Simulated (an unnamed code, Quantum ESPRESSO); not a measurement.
# STM maps of GaP(110), 5 layers, part 3 of 4

Wanted: constant-height and constant-current maps of GaP(110), 5 layers.

Quantum ESPRESSO 7.5; plane-wave DFT, PBE, GBRV ultrasoft pseudopotentials; geometry and cross-check by the unnamed code with PAW datasets.

So far. Step 2 (Geometry from the unnamed code): The relaxation lowers the energy by 140 meV an atom. Held were the atoms numbered 5 and 6; the forces quoted are those on the free ones. Step 4 (Potential by pp.x): The vacuum is flat to 0.1 meV/Å, so its level is well defined. Inside the slab the curve depends on the local part of the pseudopotentials; only the vacuum level has a meaning of its own.

## (5) Non-self-consistent run on a denser mesh

An energy window needs more k-points and empty bands than the ground state, and tightly converged tails in the vacuum.

The input, nscf.in:

```
&control
  prefix = 'nscf'
  outdir = './out'
  pseudo_dir = './pseudo'
  calculation = 'nscf'
/
&system
  ibrav = 0
  nat = 10
  ntyp = 2
  ecutwfc = 40
  ecutrho = 200
  occupations = 'smearing'
  smearing = 'gaussian'
  degauss = 0.01
  nbnd = 72
/
&electrons
  conv_thr = 1e-09
  mixing_beta = 0.4
  electron_maxstep = 120
  mixing_mode = 'local-TF'
  diago_full_acc = .true.
/
ATOMIC_SPECIES
  Ga  69.7230  ga_pbe_v1.4.uspp.F.UPF
  P   30.9738  p_pbe_v1.5.uspp.F.UPF
CELL_PARAMETERS angstrom
  5.51000000000000 0.00000000000000 0.00000000000000
  0.00000000000000 3.89615836430000 0.00000000000000
  0.00000000000000 0.00000000000000 23.79231672870000
ATOMIC_POSITIONS crystal
  Ga  0.066476975653 -0.000000000000 0.354029290070
  P   0.274534438825 0.500000000000 0.328081242619
  Ga  0.492875669890 0.500000000000 0.415482523535
  P   0.743658207492 0.000000000000 0.418447114802
  Ga  0.000000000000 0.000000000000 0.500000000000
  P   0.250000000000 0.500000000000 0.500000000000
  Ga  0.492875669890 0.500000000000 0.584517476465
  P   0.743658207492 0.000000000000 0.581552885198
  Ga  0.066476975653 -0.000000000000 0.645970709930
  P   0.274534438825 0.500000000000 0.671918757381
K_POINTS automatic
  8 12 1 0 0 0
```

On the command line:

```console
$ cp -r out/scf.save out/nscf.save
$ cp out/scf.xml out/nscf.xml
$ OMP_NUM_THREADS=1 mpirun -n 8 pw.x -nk 1 -in nscf.in > nscf.out
```

The program printed:

```text
[banner, memory and clock lines left out]
Program PWSCF v.7.5 starts
[citation notice left out]

[...]
Message from routine setup:
[...]
bravais-lattice index     =            0
     lattice parameter (alat)  =      10.4124  a.u.
     unit-cell volume          =    3446.8432 (a.u.)^3
     number of atoms/cell      =           10
     number of atomic types    =            2
     number of electrons       =       120.00
     number of Kohn-Sham states=           72
     kinetic-energy cutoff     =      40.0000  Ry
     charge density cutoff     =     200.0000  Ry
     Exchange-correlation=  SLA  PW   PBX  PBC
                           (   1   4   3   4   0   0   0)

[...]
PseudoPot. # 1 for Ga read from file:
     ./pseudo/ga_pbe_v1.4.uspp.F.UPF
     Pseudo is Ultrasoft + core correction, Zval = 19.0
     Generated by new atomic code, or converted to UPF format
     Using radial grid of  871 points,  6 beta functions with:
                l(1) =   0
                l(2) =   0
                l(3) =   1
                l(4) =   1
                l(5) =   2
                l(6) =   2
     Q(r) pseudized with  8 coefficients,  rinner =    1.250   1.250   1.250
                                                       1.250   1.250

     PseudoPot. # 2 for P  read from file:
     ./pseudo/p_pbe_v1.5.uspp.F.UPF
     Pseudo is Ultrasoft + core correction, Zval =  5.0
     Generated by new atomic code, or converted to UPF format
     Using radial grid of  903 points,  6 beta functions with:
                l(1) =   0
                l(2) =   0
                l(3) =   1
                l(4) =   1
                l(5) =   2
                l(6) =   2
     Q(r) pseudized with  8 coefficients,  rinner =    1.300   1.300   1.300
                                                       1.300   1.300

     atomic species   valence    mass     pseudopotential
     Ga               19.00    69.72300     Ga( 1.00)
     P                 5.00    30.97380     P ( 1.00)

      4 Sym. Ops. (no inversion) found

[...]
number of k points=    35  Gaussian smearing, width (Ry)=  0.0100
[...]
Dense  grid:   164669 G-vectors     FFT dimensions: (  48,  36, 216)

     Smooth grid:   117757 G-vectors     FFT dimensions: (  45,  30, 192)

     The potential is recalculated from file :
     ./out/nscf.save/charge-density

     negative rho (up, down):  7.271E-04 0.000E+00
     Starting wfcs are   80 randomized atomic wfcs

     Band Structure Calculation
     Davidson diagonalization with overlap
     c_bands:  1 eigenvalues not converged
     c_bands:  1 eigenvalues not converged
     c_bands:  1 eigenvalues not converged
     c_bands:  1 eigenvalues not converged
     c_bands:  1 eigenvalues not converged
     c_bands:  1 eigenvalues not converged
     c_bands:  1 eigenvalues not converged
     c_bands:  1 eigenvalues not converged

     ethr =  8.33E-13,  avg # of iterations =100.7

     End of band structure calculation

          k = 0.0000 0.0000 0.0000 ( 14817 PWs)   bands (ev):

   -94.4028 -94.4028 -94.2538 -94.2538 -94.2257 -94.2257 -94.1662 -94.1553
   -94.1513 -94.0878 -94.0878 -94.0792 -94.0792 -94.0670 -94.0670 -14.7888
   -14.7866 -14.7277 -14.7146 -14.6716 -14.6702 -14.6643 -14.6641 -14.6326
   -14.6319 -14.6305 -14.6012 -14.5647 -14.5401 -14.5258 -14.5162 -14.5060
   -14.4894 -14.4891 -14.4863 -14.4743 -14.4353 -14.4275 -14.4250 -14.4202
   -12.1312 -11.3919 -10.3316  -9.6526  -9.4986  -6.5692  -5.8850  -4.7253
    -3.9653  -3.1630  -2.9184  -2.5220  -2.3001  -1.9872  -1.9548  -1.1810
    -0.6461  -0.5751  -0.5215  -0.2112   1.5205   1.6075   2.0069   2.3442
     2.5805   2.8398   3.5595   3.7382   4.0689   4.1643   4.4085   4.7513

          k = 0.0000 0.1179 0.0000 ( 14757 PWs)   bands (ev):

   -94.4028 -94.4028 -94.2538 -94.2538 -94.2256 -94.2255 -94.1661 -94.1553
   -94.1512 -94.0877 -94.0877 -94.0792 -94.0791 -94.0670 -94.0670 -14.7878
   -14.7855 -14.7269 -14.7142 -14.6720 -14.6706 -14.6654 -14.6651 -14.6369
   -14.6346 -14.6261 -14.5998 -14.5664 -14.5383 -14.5237 -14.5155 -14.5068
   -14.4903 -14.4880 -14.4867 -14.4731 -14.4347 -14.4270 -14.4259 -14.4211
   -12.0744 -11.3381 -10.2813  -9.6149  -9.4803  -6.5572  -5.8984  -4.7590
    -3.9467  -3.1346  -2.9347  -2.8098  -2.3029  -2.3002  -1.9378  -1.4925
    -0.8261  -0.8206  -0.6304  -0.4943   1.7537   2.0290   2.4280   2.4893
     2.7457   3.1270   3.5584   3.7525   3.9382   4.0471   4.4954   4.8672

[...]
the Fermi energy is     0.3216 ev
     (compare with:     0.3225 eV, computed in scf)

[...]
```

Read from the output:

| Property | Result |
| --- | --- |
| Fermi energy | 0.3216 eV |

## (6) States from -2 to 0 eV

plot_num = 10 sums |ψ|² between emin and emax. In the Tersoff-Hamann picture the current is taken as proportional to this sum, best at low bias; filled states show at negative sample bias.

The input, ildos0.in:

```
&inputpp
  prefix = 'nscf'
  outdir = './out'
  filplot = 'ildos0.dat'
  plot_num = 10
  emin = -1.6784
  emax = 0.3216
/
```

On the command line:

```console
$ OMP_NUM_THREADS=1 mpirun -n 8 pp.x -in ildos0.in > ildos0.out
```

The program printed:

```text
[banner, memory and clock lines left out]
Program POST-PROC v.7.5 starts

          URL

     ./out/nscf.save/

     IMPORTANT: XC functional enforced from input :
     Exchange-correlation= PBE
                           (   1   4   3   4   0   0   0)
     Any further DFT definition will be discarded
     Please, verify this is what you really want

     negative rho (up, down):  7.271E-04 0.000E+00

     Calling punch_plot, plot_num =  10
     Writing data to file  ildos0.dat
     Message from routine chdens:
     namelist plot not found or invalid, exiting
```

This step gave:

- corrugation, -2 to 0 eV, current set at 3.5 Å: 1.130 Å
- decay constant κ of the states from -2 to 0 eV (the density falls as exp(−2κz)): 1.350 Å⁻¹

Window -2 to 0 eV. The planar mean of the window's density by height over the top atom:

```csv
height over the top atom (Å),planar mean of the window's density (e/Å³)
1.50,0.00775
1.70,0.00466
1.90,0.00277
2.10,0.00164
2.30,9.7e-4
2.50,5.7e-4
2.70,3.3e-4
2.90,2.0e-4
3.10,1.1e-4
3.30,6.7e-5
3.50,3.9e-5
3.70,2.3e-5
3.90,1.3e-5
4.10,7.5e-6
4.30,4.3e-6
4.50,2.5e-6
4.70,1.5e-6
4.90,9.2e-7
```

Density over a1 and a2. Window -2 to 0 eV about the Fermi level; constant height, 2.5 Å over the top atom.

Ten even steps from '0' (0.07 × 1e-3 e/Å³) to '9' (2.25 × 1e-3 e/Å³), each cell a mean:
```
000011111111111000000000000000
000111111221111100000000000000
001111222222221110000000000000
011122233333222111000000000000
011223334444332211000000000000
112233455555443221100000000000
112334566666544321110000000000
122345677777654332110000000001
123346788988765432110000000001
123456789999875432110000000001
123456789999876432110000000001
123456789999875432110000000001
123456789998765432110000000001
122345678887765432110000000001
112345567776654322110000000000
112234455655543321100000000000
111223344444433211100000000000
011122333333322111000000000000
001112222222221110000000000000
000111112222111100000000000000
000011111111111100000000000000
000011111111111000000000000000
```
Columns: a1 from 0 to 0.979; rows upwards: a2 from 0 to 0.972.

Density over a1 and a2. Window -2 to 0 eV about the Fermi level; constant height, 3.5 Å over the top atom.

Values in units of 1e-4 e/Å³, 12 rows by 16 columns, each cell a mean:
```
0.2 0.2 0.3 0.4 0.4 0.4 0.4 0.4 0.3 0.2 0.2 0.1 0.1 0.1 0.1 0.1
0.2 0.3 0.4 0.5 0.5 0.5 0.5 0.4 0.3 0.2 0.2 0.1 0.1 0.1 0.1 0.1
0.3 0.4 0.5 0.6 0.6 0.7 0.6 0.5 0.4 0.3 0.2 0.1 0.1 0.1 0.1 0.2
0.3 0.4 0.6 0.7 0.8 0.8 0.8 0.6 0.5 0.4 0.2 0.2 0.1 0.1 0.1 0.2
0.4 0.5 0.7 0.9 1.0 1.0 0.9 0.8 0.6 0.4 0.3 0.2 0.1 0.1 0.2 0.2
0.4 0.5 0.8 0.9 1.1 1.1 1.0 0.8 0.6 0.4 0.3 0.2 0.1 0.1 0.2 0.2
0.4 0.5 0.7 0.9 1.0 1.1 1.0 0.8 0.6 0.4 0.3 0.2 0.1 0.1 0.2 0.2
0.3 0.5 0.6 0.8 0.9 1.0 0.9 0.7 0.6 0.4 0.3 0.2 0.1 0.1 0.2 0.2
0.3 0.4 0.5 0.7 0.8 0.8 0.7 0.6 0.5 0.3 0.2 0.2 0.1 0.1 0.1 0.2
0.2 0.3 0.5 0.5 0.6 0.6 0.6 0.5 0.4 0.3 0.2 0.1 0.1 0.1 0.1 0.2
0.2 0.3 0.3 0.4 0.5 0.5 0.4 0.4 0.3 0.2 0.2 0.1 0.1 0.1 0.1 0.1
0.2 0.2 0.3 0.4 0.4 0.4 0.4 0.3 0.3 0.2 0.2 0.1 0.1 0.1 0.1 0.1
```
Columns: a1 from 0 to 0.979; rows upwards: a2 from 0 to 0.972.

Tip height over the top atom over a1 and a2. Window -2 to 0 eV about the Fermi level; constant current, set by the mean density at 3.5 Å.

Values in Å, 12 rows by 16 columns, each cell a mean:
```
3.17 3.29 3.39 3.47 3.50 3.52 3.50 3.45 3.36 3.24 3.08 2.91 2.81 2.81 2.91 3.04
3.25 3.38 3.48 3.55 3.59 3.60 3.57 3.51 3.42 3.32 3.16 2.99 2.86 2.87 2.95 3.10
3.35 3.48 3.59 3.64 3.69 3.69 3.66 3.59 3.51 3.38 3.24 3.07 2.94 2.92 3.03 3.20
3.42 3.55 3.65 3.71 3.76 3.76 3.73 3.67 3.58 3.47 3.30 3.15 3.01 2.98 3.10 3.26
3.47 3.60 3.71 3.77 3.81 3.82 3.79 3.73 3.64 3.51 3.37 3.21 3.06 3.03 3.15 3.31
3.49 3.63 3.73 3.80 3.84 3.84 3.81 3.75 3.66 3.54 3.39 3.23 3.08 3.05 3.17 3.33
3.49 3.62 3.73 3.79 3.83 3.84 3.80 3.75 3.66 3.53 3.39 3.23 3.07 3.05 3.17 3.33
3.46 3.59 3.69 3.75 3.79 3.80 3.77 3.72 3.62 3.50 3.35 3.19 3.04 3.02 3.14 3.30
3.40 3.53 3.63 3.70 3.74 3.74 3.71 3.65 3.56 3.44 3.29 3.13 2.98 2.96 3.09 3.24
3.30 3.45 3.55 3.61 3.65 3.65 3.64 3.56 3.48 3.36 3.21 3.06 2.92 2.90 3.00 3.16
3.23 3.35 3.44 3.52 3.55 3.57 3.53 3.49 3.39 3.29 3.13 2.96 2.85 2.85 2.93 3.08
3.18 3.29 3.39 3.47 3.50 3.52 3.49 3.44 3.34 3.22 3.07 2.90 2.79 2.81 2.91 3.04
```
Columns: a1 from 0 to 0.979; rows upwards: a2 from 0 to 0.972.

Density of the states in the window in the ca plane at fractional y = 0.000, with atoms of Ga and P within 0.2 Å of it.

Values in Å⁻³, 8 rows by 16 columns, each cell a mean:
```
0.00 0.00 0.00 0.00 0.00 0.00 0.00 0.01 0.02 0.07 0.08 0.04 0.04 0.08 0.07 0.02
0.00 0.00 0.00 0.00 0.00 0.00 0.00 0.00 0.03 0.11 0.11 0.05 0.04 0.11 0.12 0.04
0.00 0.00 0.00 0.00 0.00 0.00 0.00 0.00 0.02 0.07 0.08 0.03 0.02 0.08 0.08 0.02
0.00 0.00 0.00 0.00 0.00 0.00 0.00 0.00 0.00 0.03 0.04 0.01 0.01 0.04 0.04 0.00
0.00 0.00 0.00 0.00 0.00 0.00 0.00 0.00 0.00 0.01 0.01 0.00 0.00 0.01 0.01 0.00
0.00 0.00 0.00 0.00 0.00 0.00 0.00 0.01 0.01 0.01 0.00 0.01 0.01 0.00 0.01 0.01
0.00 0.00 0.00 0.00 0.00 0.00 0.00 0.01 0.03 0.01 0.00 0.02 0.02 0.00 0.01 0.03
0.00 0.00 0.00 0.00 0.00 0.00 0.00 0.01 0.09 0.01 0.02 0.04 0.06 0.02 0.01 0.09
```
Columns run along c (16.0 Å, from fractional 0.00 to 0.68 of the cell), rows up along a (5.5 Å). Atoms in or near the plane, at fractional coordinates: Ga at (0.35, 0.07), P at (0.42, 0.74), Ga at (0.50, 0.00), P at (0.58, 0.74), Ga at (0.65, 0.07).

Shared out to the nearest atoms, the density of the states in the window (by size) has 73 % on P; its largest share on one atom is 21 % (P10), and it takes 7 of the 10 atoms to pass 80 %.

## (7) States from 0 to 2 eV

The input, ildos1.in:

```
&inputpp
  prefix = 'nscf'
  outdir = './out'
  filplot = 'ildos1.dat'
  plot_num = 10
  emin = 0.3216
  emax = 2.3216
/
```

On the command line:

```console
$ OMP_NUM_THREADS=1 mpirun -n 8 pp.x -in ildos1.in > ildos1.out
```

Numbers from this step:

```
corrugation, 0 to 2 eV, current set at 2.5 Å                                   : 0.8583 Å
corrugation, 0 to 2 eV, current set at 3.5 Å                                   : 0.7237 Å
decay constant κ of the states from 0 to 2 eV (the density falls as exp(−2κz)) : 1.051 Å⁻¹
```

Window 0 to 2 eV. Table of planar mean of the window's density by height over the top atom:

```csv
height over the top atom (Å),planar mean of the window's density (e/Å³)
1.50,0.00379
1.70,0.00251
1.90,0.00166
2.10,0.00109
2.30,7.2e-4
2.50,4.7e-4
2.70,3.1e-4
2.90,2.1e-4
3.10,1.3e-4
3.30,8.9e-5
3.50,5.8e-5
3.70,3.8e-5
3.90,2.5e-5
4.10,1.7e-5
4.30,1.1e-5
4.50,7.3e-6
4.70,4.8e-6
4.90,3.2e-6
```

Density over a1 and a2. Window 0 to 2 eV about the Fermi level; constant height, 2.5 Å over the top atom.

Values in units of 1e-3 e/Å³, 12 rows by 16 columns, each cell a mean:
```
1.2 1.1 0.8 0.6 0.4 0.3 0.3 0.2 0.2 0.3 0.4 0.5 0.7 0.9 1.1 1.2
1.1 0.9 0.8 0.6 0.4 0.3 0.3 0.2 0.2 0.3 0.4 0.5 0.6 0.8 1.0 1.1
0.9 0.8 0.6 0.5 0.4 0.3 0.3 0.2 0.2 0.3 0.3 0.4 0.6 0.7 0.8 0.9
0.7 0.6 0.5 0.4 0.3 0.3 0.2 0.2 0.2 0.2 0.3 0.4 0.5 0.6 0.6 0.7
0.5 0.4 0.3 0.3 0.3 0.3 0.2 0.2 0.2 0.2 0.3 0.3 0.4 0.5 0.5 0.5
0.4 0.3 0.3 0.2 0.2 0.2 0.2 0.2 0.2 0.2 0.2 0.3 0.3 0.4 0.4 0.4
0.4 0.3 0.3 0.2 0.2 0.2 0.2 0.2 0.2 0.2 0.2 0.3 0.3 0.4 0.4 0.4
0.5 0.5 0.4 0.3 0.3 0.3 0.2 0.2 0.2 0.2 0.3 0.3 0.4 0.5 0.5 0.6
0.7 0.6 0.5 0.4 0.3 0.3 0.2 0.2 0.2 0.3 0.3 0.4 0.5 0.6 0.7 0.8
0.9 0.8 0.7 0.5 0.4 0.3 0.3 0.2 0.2 0.3 0.3 0.4 0.6 0.7 0.9 1.0
1.1 1.0 0.8 0.6 0.4 0.3 0.3 0.2 0.2 0.3 0.4 0.5 0.7 0.9 1.0 1.1
1.2 1.1 0.9 0.6 0.4 0.3 0.3 0.2 0.2 0.3 0.4 0.5 0.7 0.9 1.1 1.2
```
Columns: a1 from 0 to 0.979; rows upwards: a2 from 0 to 0.972.

Tip height over the top atom over a1 and a2. Window 0 to 2 eV about the Fermi level; constant current, set by the mean density at 2.5 Å.

Ten even steps from '0' (2.06 Å) to '9' (2.91 Å), each cell a mean:
```
999887654321100011234567889999
999887654321100011234567789999
998877654321100011234567788999
988776544321110001223456778899
887766543321110001123456677888
777665433221110000123345667777
666554332221111000112344566677
655443222221111000011234455666
544322222221111000001223445555
433221111222111000000123344444
432211111122111000000122334444
433211111222111000000122344444
443322112221111000001123344555
554432222221111000001233455555
665544322221111000012334556666
776654433221110000112345567777
887765443221110001123455677888
888776543321110001123456778888
998876654321110001234566788999
999887654321100011234567789999
999887654321100011234567889999
999887654321100011234567889999
```
Columns: a1 from 0 to 0.979; rows upwards: a2 from 0 to 0.972.

Density over a1 and a2. Window 0 to 2 eV about the Fermi level; constant height, 3.5 Å over the top atom.

Ten even steps from '_' (0.26 × 1e-4 e/Å³) to '@' (1.19 × 1e-4 e/Å³), each cell a mean:
```
@@@@%%##**++==--::::....______......::::--==++**##%%@@@@@@@@
@@%%%%##**++==--::::....________....::::--==++****##%%@@@@@@
%%%%##****++==--::......______......::::--==++++**##%%%%@@@@
%%####**++==--::::....__________......::----==++****##%%%%%%
####**++++==--::......__________......::----==++++****######
****++====--::::....______________....::::----==++++********
++++====--::::....________________......::::--====++++++++++
====----::::....____________________....::::----====++++++==
==----::::....______________________....::::::----==========
------::::....______________________......::::------========
----::::....________________________......::::::------------
----::::::....______________________......::::--------======
==----::::....______________________....::::::------========
====----::::....____________________....::::------==========
++====----::......________________......::::----====++++++++
**++++==----::......______________......::----==++++++******
##****++==----::....____________......::::--====++++**######
####****++==--::::....__________......::----==++****####%%%%
%%%%##**++====--::......______......::::--====++**##%%%%%%%%
@@%%%%##**++==--::::....________....::::--==++****##%%@@@@@@
@@@@%%##**++==--::::....______......::::--==++**##%%%%@@@@@@
@@@@%%##**++==--::::....______......::----==++**##%%%%@@@@@@
```
Columns: a1 from 0 to 0.979; rows upwards: a2 from 0 to 0.972.

Tip height over the top atom over a1 and a2. Window 0 to 2 eV about the Fermi level; constant current, set by the mean density at 3.5 Å.

Ten even steps from '0' (3.11 Å) to '9' (3.82 Å), each cell a mean:
```
999887654432111222345677899999
998877654332111123345677889999
998876654322111122345667889999
988776544321111112345667788999
887766543221111112344566788888
877665433211001112234556677888
776554332110000112234456677777
665543321100000011223455666777
655432211000000011223445566666
554332110000000001223345556666
554332100000000001123344556665
554332110000000001123345556666
655432210000000011223345566666
665543221100000011223455566666
766554322110000012234455667777
777655432211000112234556677787
887765543211111112334566778888
888776543321111112345567788899
988876654322111122345667888999
998877654322111123345677889999
999877654432111122345677899999
999887654332111223445677899999
```
Columns: a1 from 0 to 0.979; rows upwards: a2 from 0 to 0.972.

## (8) Image for the window -1 to 0 eV

The input, ildos2.in:

```
&inputpp
  prefix = 'nscf'
  outdir = './out'
  filplot = 'ildos2.dat'
  plot_num = 10
  emin = -0.6784
  emax = 0.3216
/
```

On the command line:

```console
$ OMP_NUM_THREADS=1 mpirun -n 8 pp.x -in ildos2.in > ildos2.out
```

This step gave:

* corrugation, -1 to 0 eV, current set at 3.5 Å: 1.074 Å
* decay constant κ of the states from -1 to 0 eV (the density falls as exp(−2κz)): 1.254 Å⁻¹

Window -1 to 0 eV. The planar mean of the window's density by height over the top atom:

```csv
height over the top atom (Å),planar mean of the window's density (e/Å³)
1.50,0.00144
1.70,8.9e-4
1.90,5.5e-4
2.10,3.4e-4
2.30,2.1e-4
2.50,1.3e-4
2.70,7.8e-5
2.90,4.7e-5
3.10,2.9e-5
3.30,1.7e-5
3.50,1.1e-5
3.70,6.3e-6
3.90,3.8e-6
4.10,2.3e-6
4.30,1.4e-6
4.50,8.2e-7
4.70,5.0e-7
4.90,3.1e-7
```

Tip height over the top atom over a1 and a2. Window -1 to 0 eV about the Fermi level; constant current, set by the mean density at 3.5 Å.

Ten even steps from '0' (2.79 Å) to '9' (3.82 Å), each cell a mean:
```
234456677778777766543211000011
234456677888877766543321000011
234566777888887776544321000012
334567778888888776654321100112
345667788888888877654321100112
345667888999988877654422101112
445678889999998887665432111123
456678899999999887765432111123
456778999999999887765432211123
456778999999999988765432111123
456778999999999888765432211123
456778999999999988765432211123
456778999999999887765432211123
456678899999999887765432111123
445678899999999887665432111123
345677889999988877665432101122
345667888988888877654321101112
344567788888888776654321100112
334566778888888776544321000012
234556777888877766544321000011
234456677788877766543321000011
234456677777777766543211000011
```
Columns: a1 from 0 to 0.979; rows upwards: a2 from 0 to 0.972.

[end of part 3 of 4]

[Logs are printed without paths, hosts, clocks, repeated set-up lines and the standing remarks that a program may print on its own settings, such as how far it seeks lower states.]

[Hosts, paths, dates, database ids (printed as entryN), source tags and the programs' standing remarks are cut or masked in the printed files.]

[Maps of the electrostatic potential energy from the unnamed code leave out the sawtooth potential of an applied field or a dipole correction, so their vacuum need not be flat; planar profiles and work functions include it.]
